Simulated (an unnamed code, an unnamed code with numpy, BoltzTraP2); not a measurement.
**Strain and the band edges of LuCuSe2 (invented, CuAu-ordered zincblende type)**

Aim: how do the band edges of LuCuSe2 (invented, CuAu-ordered zincblende type) move and split under small strains? The cell was relaxed beforehand at this level; its volume lies 24.7 % under that of the starting entry.

Method: DFT PBEsol, scalar-relativistic, plane waves, PAW, in the unnamed code.

Most raw output is cut from this account.

## Step 1: Starting point

It takes space group P-4m2 (No. 115, tetragonal). The conventional cell has a = 4.214 Å, b = 4.214 Å, c = 5.642 Å, α = 90.00°, β = 90.00°, γ = 90.00°. Cu has 4 Se at 2.43 Å nearest. Nearest to Lu lie 4 Se at 2.65 Å. Nearest to Se lie 2 Cu at 2.43 Å and 2 Lu at 2.65 Å. Farther neighbours and most contacts between anions are not listed.

## Step 2: Tight relaxation

The runs that follow take small differences, which need a base closer to rest than an ordinary relaxation gives.

The input, input.yaml:

```yaml
crystal:
  lattice:
    - [4.213722932, 0.0, 0.0]
    - [0.0, 4.213722932, 0.0]
    - [0.0, 0.0, 5.6415333789]
  atoms:
    - { symbol: Cu, position: [0.0, 0.0, 0.0] }
    - { symbol: Lu, position: [0.5, 0.5, 0.5] }
    - { symbol: Se, position: [0.0, 0.5, 0.2151188752] }
    - { symbol: Se, position: [0.5, 0.0, 0.7848811248] }
kpoints:
  mp_grid: { grid: [6, 6, 6] }
hamiltonian:
  xc: pbesol
scf:
  occupations: { method: fixed }
output:
  forces: true
  stress: true
  eigenvalues: true
relax:
  adjacent_minimum: "off"
  f_tol: 0.001
  max_steps: 60
  cell: { stress_tol: 0.01 }
```

Started as:

```sh
dft run input.yaml --threads 2 --pin off --max-ram 5120MiB --backend cpu --events-out ev --progress --plain --runs-dir out
```

The job ended after 15 s (2 threads of AMD EPYC 9R45, shared host; peak memory 0.53 GiB).

Little changed from the start: no atom moved by 0.005 Å and no cell edge by 0.1 %.

Numbers from this step:

```
free energy                         : -32052.4234 eV
pressure                            : -0.002946 GPa
energy per atom                     : -8013.1059 eV
volume per atom                     : 25.05 Å³
VBM k                               : 0, 0, -0.5
CBM k                               : 0, 0, 0
gap on the ground-state mesh        : 1.054 eV
direct gap on the ground-state mesh : 1.407 eV
```

## Step 3: Curvature at the band edges

The curvature is taken from levels at small steps around each extremum, in 13 directions and at two step lengths.

The input, input.yaml:

```yaml
crystal:
  lattice:
    - [4.2152658082, 0.0, 0.0]
    - [0.0, 4.2152658082, 0.0]
    - [0.0, 0.0, 5.6384980061]
  atoms:
    - { symbol: Cu, position: [0.0, 0.0, 0.0] }
    - { symbol: Lu, position: [0.5, 0.5, 0.5] }
    - { symbol: Se, position: [0.0, 0.5, 0.2151130061] }
    - { symbol: Se, position: [0.5, 0.0, 0.7848869939] }
kpoints:
  mp_grid: { grid: [6, 6, 6] }
hamiltonian:
  xc: pbesol
scf:
  occupations: { method: gaussian, width: 0.01 }
  n_extra_bands: 10
output:
  eigenvalues: true
  eigenstates:
    kpoints:
      - [0.0, 0.0, 0.0]
      - [0.005367043, 0.0, 0.0]
      - [0.0, 0.005367043, 0.0]
      - [0.0, 0.0, 0.007179159]
      - [0.003795073, 0.003795073, 0.0]
      - [0.003795073, -0.003795073, 0.0]
      - [0.003795073, 0.0, 0.005076432]
      - [0.003795073, 0.0, -0.005076432]
      [... 204 more points cut here ...]
checkpoint:
  read: start.run
  write: ck
  compress: false
  write_wavefunctions: false
  write_every: 100000
```

Wall time 15 s (2 threads); peak memory 0.78 GiB.

Numbers from this step:

```yaml
gap: 1.054 eV
least_direct_gap_at_the_extrema: 1.407 eV
```

Principal masses from central differences at 0.008 and 0.03 1/Å; none where several bands meet, where no mass tensor could be fitted or where the gap at the point is too small for a parabola. Band extrema:

```csv
band,point,k1,k2,k3,valleys in the zone,degeneracy,E - E_VBM (eV),direct gap there (eV),m1 (m_e),m2 (m_e),m3 (m_e),DOS mass of one valley (m_e),conductivity mass (m_e),non-parabolicity (1/eV)
conduction,Γ,0,0,0,1,1,1.054,1.407,0.192,0.192,0.295,0.222,0.218,-
conduction,"(0.33,-0.5,0)",0.3333,-0.5,0,4,1,1.54,2.35,0.593,0.666,2.1,0.94,0.819,-
valence,Z,0,0,-0.5,1,2,0,2.211,-,-,-,-,-,-
valence,R,0,-0.5,-0.5,2,1,-0.2067,2.422,1.05,2.5,4.85,2.34,1.93,-
```

The refined gap is 1.054 eV, within a few meV of the value on the ground-state mesh. Spin–orbit coupling is left out, and with these heavy atoms it can move the edges and change the masses.

## Step 4: Strained cell: uniform, +0.5 %

Uniform scaling of the cell gives the volume potentials and the stiffness against it.

The cell differs from the one that the last finished run ended in (a 4.215 → 4.236 Å, b 4.215 → 4.236 Å, c 5.638 → 5.667 Å).

The input, input.yaml:

```yaml
crystal:
  lattice:
    - [4.2363421373, 0.0, 0.0]
    - [0.0, 4.2363421373, 0.0]
    - [0.0, 0.0, 5.6666904961]
  atoms:
    - { symbol: Cu, position: [0.0, 0.0, 0.0] }
    - { symbol: Lu, position: [0.5, 0.5, 0.5] }
    - { symbol: Se, position: [0.0, 0.5, 0.2151130061] }
    - { symbol: Se, position: [0.5, 0.0, 0.7848869939] }
kpoints:
  mp_grid: { grid: [6, 6, 4] }
hamiltonian:
  xc: pbesol
scf:
  occupations: { method: gaussian, width: 0.01 }
  n_extra_bands: 8
output:
  forces: true
  stress: true
  eigenvalues: true
  eigenstates:
    kpoints:
      - [0.0, 0.0, 0.0]
      - [-0.333300357, 0.5, 0.0]
      - [0.5, -0.333300357, 0.0]
      - [0.0, 0.0, 0.5]
  write_potential: true
  volumetric_format: npy
relax:
  adjacent_minimum: "off"
  f_tol: 0.002
  max_steps: 30
```

Elapsed: 9.2 s, on 2 threads; peak memory 0.52 GiB; 18 s of CPU time.

No atom moved by 0.005 Å in the relaxation.

From the run's Fermi level; bands 1 to 38 are filled. Levels at the listed points:

```csv
k1,k2,k3,band 36 (eV),band 37 (eV),band 38 (eV),band 39 (eV),band 40 (eV),band 41 (eV)
0,0,0,-1.161,-0.8519,-0.8519,0.5162,1.294,1.552
-0.3333,0.5,0,-1.911,-1.805,-1.302,1.039,1.403,1.567
0.5,-0.3333,0,-1.911,-1.805,-1.302,1.039,1.403,1.567
0,0,0.5,-1.326,-0.5162,-0.5162,1.693,2.861,2.977
```

The pressure is -0.90 GPa.

## Step 5: Strained cell: uniform, -0.5 %

The same strain reversed: the difference of the two runs gives the linear term.

The cell differs from the one that the last finished run ended in (a 4.236 → 4.194 Å, b 4.236 → 4.194 Å, c 5.667 → 5.610 Å).

Edit input.yaml of step 4 so:

```diff
@@ -2,5 +2,5 @@
   lattice:
-    - [4.2363421373, 0.0, 0.0]
-    - [0.0, 4.2363421373, 0.0]
-    - [0.0, 0.0, 5.6666904961]
+    - [4.1941894792, 0.0, 0.0]
+    - [0.0, 4.1941894792, 0.0]
+    - [0.0, 0.0, 5.610305516]
   atoms:
```

The job ended after 9 s (2 threads; peak memory 0.51 GiB).

Hardly anything moved in the relaxation; the energy changed by under 0.2 meV an atom.

From the run's Fermi level; bands 1 to 38 are filled. Levels at the listed points:

```csv
k1,k2,k3,band 36 (eV),band 37 (eV),band 38 (eV),band 39 (eV),band 40 (eV),band 41 (eV)
0,0,0,-1.219,-0.9079,-0.9079,0.5372,1.22,1.561
-0.3333,0.5,0,-2.048,-1.909,-1.372,0.987,1.358,1.552
0.5,-0.3333,0,-2.048,-1.909,-1.372,0.987,1.358,1.552
0,0,0.5,-1.395,-0.5372,-0.5372,1.675,2.891,2.985
```

The pressure is 0.96 GPa.

## Step 6: Strained cell: along x, +0.5 %

A stretch along x gives the potentials and stresses for that axis.

The cell differs from the one that the last finished run ended in (a 4.194 → 4.236 Å, b 4.194 → 4.215 Å, c 5.610 → 5.638 Å).

Edit input.yaml of step 5 so:

```diff
@@ -2,5 +2,5 @@
   lattice:
-    - [4.1941894792, 0.0, 0.0]
-    - [0.0, 4.1941894792, 0.0]
-    - [0.0, 0.0, 5.610305516]
+    - [4.2363421373, 0.0, 0.0]
+    - [0.0, 4.2152658082, 0.0]
+    - [0.0, 0.0, 5.6384980061]
   atoms:
```

The job ended after 21 s (2 threads; peak memory 0.57 GiB; 41 s of CPU time).

No atom moved by 0.005 Å in the relaxation.

From the run's Fermi level; bands 1 to 38 are filled. Levels at the listed points:

```csv
k1,k2,k3,band 36 (eV),band 37 (eV),band 38 (eV),band 39 (eV),band 40 (eV),band 41 (eV)
0,0,0,-1.181,-0.8884,-0.8673,0.5209,1.26,1.544
-0.3333,0.5,0,-1.971,-1.844,-1.323,1.025,1.39,1.552
0.5,-0.3333,0,-1.954,-1.846,-1.327,1.009,1.393,1.563
0,0,0.5,-1.351,-0.543,-0.5209,1.682,2.86,2.993
```

## Step 7: Strained cell: along x, -0.5 %

The cell differs from the one that the last finished run ended in (a 4.236 → 4.194 Å).

Edit input.yaml of step 6 so:

```diff
@@ -2,3 +2,3 @@
   lattice:
-    - [4.2363421373, 0.0, 0.0]
+    - [4.1941894792, 0.0, 0.0]
     - [0.0, 4.2152658082, 0.0]
```

It took 17 s on 2 threads; peak memory 0.56 GiB; 33 s of CPU time.

No atom moved by 0.005 Å in the relaxation.

From the run's Fermi level; bands 1 to 38 are filled. Levels at the listed points:

```csv
k1,k2,k3,band 36 (eV),band 37 (eV),band 38 (eV),band 39 (eV),band 40 (eV),band 41 (eV)
0,0,0,-1.21,-0.9035,-0.8818,0.5216,1.242,1.557
-0.3333,0.5,0,-1.997,-1.881,-1.361,0.9904,1.361,1.557
0.5,-0.3333,0,-2.014,-1.878,-1.357,1.006,1.357,1.545
0,0,0.5,-1.381,-0.5441,-0.5216,1.674,2.881,2.956
```

## Step 8: Strained cell: along z, +0.5 %

A stretch along z gives the potentials and stresses for that axis.

The cell differs from the one that the last finished run ended in (a 4.194 → 4.215 Å, c 5.638 → 5.667 Å).

Edit input.yaml of step 7 so:

```diff
@@ -2,5 +2,5 @@
   lattice:
-    - [4.1941894792, 0.0, 0.0]
+    - [4.2152658082, 0.0, 0.0]
     - [0.0, 4.2152658082, 0.0]
-    - [0.0, 0.0, 5.6384980061]
+    - [0.0, 0.0, 5.6666904961]
   atoms:
```

Run time: 7.4 s. Hardware: 2 threads; peak memory 0.51 GiB; 14 s of CPU time.

From the run's Fermi level; bands 1 to 38 are filled. Levels at the listed points:

```csv
k1,k2,k3,band 36 (eV),band 37 (eV),band 38 (eV),band 39 (eV),band 40 (eV),band 41 (eV)
0,0,0,-1.189,-0.8666,-0.8666,0.5173,1.275,1.564
-0.3333,0.5,0,-1.952,-1.839,-1.335,1.02,1.371,1.561
0.5,-0.3333,0,-1.952,-1.839,-1.335,1.02,1.371,1.561
0,0,0.5,-1.356,-0.5174,-0.5174,1.686,2.881,2.94
```

## Step 9: Strained cell: along z, -0.5 %

The opposite sign, so that central differences cancel the even orders.

The cell differs from the one that the last finished run ended in (c 5.667 → 5.610 Å).

Edit input.yaml of step 8 so:

```diff
@@ -4,3 +4,3 @@
     - [0.0, 4.2152658082, 0.0]
-    - [0.0, 0.0, 5.6666904961]
+    - [0.0, 0.0, 5.610305516]
   atoms:
```

Wall time 7.8 s (2 threads); peak memory 0.51 GiB.

From the run's Fermi level; bands 1 to 38 are filled. Levels at the listed points:

```csv
k1,k2,k3,band 36 (eV),band 37 (eV),band 38 (eV),band 39 (eV),band 40 (eV),band 41 (eV)
0,0,0,-1.19,-0.8931,-0.8931,0.5367,1.238,1.547
-0.3333,0.5,0,-2.005,-1.875,-1.337,1.006,1.391,1.559
0.5,-0.3333,0,-2.005,-1.875,-1.337,1.006,1.391,1.559
0,0,0.5,-1.365,-0.5367,-0.5367,1.683,2.87,3.021
```

## Step 10: Deformation potentials

Levels of different cells share no zero. Differences between bands need none; single edges are taken against the potential at the nuclei and a deep semicore band.

This step: DFT PBEsol, scalar-relativistic, plane waves, PAW (unnamed code with numpy post-processing).

This step gave:

```yaml
modulus_for_uniform_scaling_voigt: 61.8 GPa
conduction_volume_potential: -5.56 eV, from the deepest semicore band
valence_volume_potential: -4.161 eV, from the deepest semicore band
longitudinal_constants: 89.6, 89.6, 71.5 GPa, along x, y and z of the run's Cartesian frame, ions relaxed
effective_acoustic_potentials: 5.9, 4.26 eV, electrons and holes, as the scattering model takes them: the volume part, with a shear part where a uniaxial potential or b and d were obtained; below cubic symmetry the r.m.s. over the strain directions that were run, each counted once
bulk_modulus: 61.6 GPa
volume_deformation_potential_of_the_gap: -1.399 eV, dE_gap/dlnV
pressure_coefficient_of_the_gap: 27.7 meV/GPa
```

Central differences at +-0.005; hydro per unit volume strain; mean over a degenerate set; potential at the nuclei: smooth potential under a Gaussian of 0.2 Å, mean over atoms; neither reference gives absolute potentials. Deformation, by row:

```csv
strain,band,point,kx (Å⁻¹),ky (Å⁻¹),kz (Å⁻¹),"dE/d(strain), from the electrostatic potential at the nuclei (eV)",the same from the deepest semicore band (eV),lowest branch less the mean (eV),highest branch less the mean (eV)
hydro,conduction,Γ,0,0,0,-2.852,-5.56,-,-
hydro,conduction,"(0.33,-0.5,0)",-0.497,-0.745,0,-0.417,-3.124,-,-
hydro,valence,Z,0,0,-0.557,-1.453,-4.161,0,0
xx,conduction,Γ,0,0,0,-2.328,-5.004,-,-
xx,conduction,"(0.33,-0.5,0)",-0.497,-0.745,0,1.172,-1.503,-,-
xx,conduction,"(0.33,-0.5,0)",-0.745,-0.497,0,-1.954,-4.629,-,-
xx,valence,Z,0,0,-0.557,-2.168,-4.844,-2.225,2.225
zz,conduction,Γ,0,0,0,-3.899,-6.672,-,-
zz,conduction,"(0.33,-0.5,0)",-0.497,-0.745,0,-0.468,-3.242,-,-
zz,valence,Z,0,0,-0.557,-0.025,-2.799,0,0
```

One per cent more volume, by uniform scaling, moves the gap of 1.05 eV by -14 meV.

## Step 11: Summary of results

| Quantity | Value |
| --- | --- |
| modulus for uniform scaling (Voigt) | 61.8 GPa |
| conduction volume potential | -5.56 eV, from the deepest semicore band |
| valence volume potential | -4.161 eV, from the deepest semicore band |
| longitudinal constants | 89.6, 89.6, 71.5 GPa, along x, y and z of the run's Cartesian frame, ions relaxed |
| effective acoustic potentials | 5.9, 4.26 eV, electrons and holes, as the scattering model takes them: the volume part, with a shear part where a uniaxial potential or b and d were obtained; below cubic symmetry the r.m.s. over the strain directions that were run, each counted once |
| bulk modulus | 61.6 GPa |
| volume deformation potential of the gap | -1.399 eV, dE_gap/dlnV |
| pressure coefficient of the gap | 27.7 meV/GPa |

What this shows: The gap changes by -1.40 eV per unit of uniform volume strain, and by 28 meV per GPa of hydrostatic pressure. Uniform shrinking of the cell opens the gap. Pressure strains the axes unevenly, so the pressure coefficient follows from the strain along each axis and is not the volume potential over the bulk modulus. Differences between bands need no reference. Shifts of a single edge depend on the reference, and neither one used here is absolute. Spin–orbit coupling is left out, which can shift and split bands of the heavier elements. The structure was built on a prototype and is not known to exist; its stability against other structures was not tested. Below cubic symmetry pressure strains the axes unequally, so the pressure coefficient is built from the potentials along the axes and differs from −a/B.

[Launcher and loader lines and one remark on files are left out of these logs.]

[Logs are printed without paths, hosts, clocks, repeated set-up lines and the standing remarks that a program may print on its own settings, such as how far it seeks lower states.]

[Hosts, paths, dates, database ids (printed as entryN), source tags and the programs' standing remarks are cut or masked in the printed files.]
